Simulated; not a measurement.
Entries from a set of simulations; values are calculated unless marked as measured.

**HfCdS3 (model cell, started as cubic perovskite with Hf in the octahedra): relaxing the cell for a phonon run**

It takes space group Pm-3m (No. 221, cubic). Conventional cell: a = 4.884 Å, b = 4.884 Å, c = 4.884 Å, α = 90.00°, β = 90.00°, γ = 90.00°. Nearest to Cd lie 12 S at 3.45 Å. Nearest to Hf lie 6 S at 2.44 Å. S has 2 Hf at 2.44 Å nearest. Farther neighbours and most contacts between anions are not listed.

| Item | Value |
| --- | --- |
| method | DFT PBEsol, scalar-relativistic, plane waves, PAW; PAW set soft_1 |
| program | unnamed code |
| settings of one run | cutoff 420 eV, 8×8×8 k-mesh, Methfessel-Paxton occupations, smearing width 0.2 eV, PAW set soft 1 |
| cost | 3 runs, 22 s in all on 4 threads of Arm Neoverse V2, shared host (the runs of this entry) |
| notes | The structure was built from a prototype and need not be the compound’s stable phase. Spin-orbit coupling is left out, which can matter for the heavy elements here. The PAW files were made for PBE and serve the other functionals too. The starting cell was built on a prototype and not taken from a measurement, so the phase need not exist. |
| space group after relaxation (within 0.01 Å) | Pm-3m |
| lattice constant a | 4.884 Å |
| lattice constant b | 4.884 Å |
| lattice constant c | 4.884 Å |
| volume per atom | 23.3 Å³ |

The forces vanish by symmetry and the pressure is 0.003 GPa, within the tolerances set. The cell now holds 23.30 Å³/atom. The relaxation keeps the symmetry of its start, so it says nothing on stability against lower symmetry.

[Hosts, paths, dates, database ids (printed as entryN), source tags and the programs' standing remarks are cut or masked in the printed files.]
